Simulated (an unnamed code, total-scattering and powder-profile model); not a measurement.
# VP2Rh: G(r) from the structure

Space group P-3m1 (no. 164), a = 3.3171 Å, c = 5.7168 Å.

| site | atom | x | y | z |
| --- | --- | --- | --- | --- |
| 1b | Rh | 0 | 0 | 1/2 |
| 1a | V | 0 | 0 | 0 |
| 2d | P | 1/3 | 2/3 | 0.7475 |

The structure is made up (other elements in a known structure type) and was relaxed with DFT (PBEsol) in that symmetry; it need not be stable.

Simulated PDF in the usual small-box form: Gaussian pair peaks weighted by bi bj/⟨b⟩² (atomic numbers for X-rays), the baseline −4πρ₀r, resolution damping and a Fourier cut at Qmax. Settings: neutron weights, Uiso Rh 0.0075, V 0.0111, P 0.0125 Å², Qmax 30 Å⁻¹, Qdamp 0.01 Å⁻¹, Qbroad 0.02 Å⁻¹, δ₂ 0 Å², r up to 20.0 Å.

Predict G(r) up to 20 Å.

| maximum (Å) | G (Å⁻²) | heaviest pairs near it |
| --- | --- | --- |
| 2.38 | 4.3 | Rh–P 2.381 Å, 6 per Rh on average |
| 3.35 | 7.0 | P–P 3.317 to 3.464 Å, 12 per P on average; Rh–Rh 3.317 Å, 6 per Rh on average |
| 4.07 | 0.0 | Rh–P 4.083 Å, 6 per Rh on average |

Weights bi bj/⟨b⟩² an atom pair: Rh–Rh 2.23, Rh–V -0.14, Rh–P 1.94, V–V 0.01, V–P -0.13, P–P 1.70.

Pairs of V with the other elements have negative weight and lower G where they fall. Further pairs under 3.3 Å, not among the heaviest above: V–P 2.398 Å, 6 per V; Rh–V 2.858 Å, 2 per Rh.

Maxima of clear prominence from the shortest distance on, r in Å (G in Å⁻²): 2.38 (4.3), 3.35 (7.0), 4.07 (0.0), 4.74 (1.4), 5.26 (1.1), 5.76 (6.8), 6.63 (9.0), 7.43 (-1.5), 8.12 (5.6), 8.77 (12.2), 9.42 (-4.1), 9.97 (1.0), 10.48 (5.7), 11.00 (1.4), 11.48 (1.1), 11.94 (3.4), 12.84 (3.6), 13.26 (6.8), 14.44 (8.9), 15.22 (4.2), 16.52 (4.6), 17.46 (1.6), 18.45 (11.5), 19.25 (1.6).

Cost of the run (unnamed code, cell relaxation, PBEsol, spin-polarised, VP2Rh, 4 atoms, k-mesh 9×9×5, cutoff 420 eV): 19 s of wall time on 4 threads of Arm Neoverse V1, shared host.

[A formula made up here can match a known compound.]
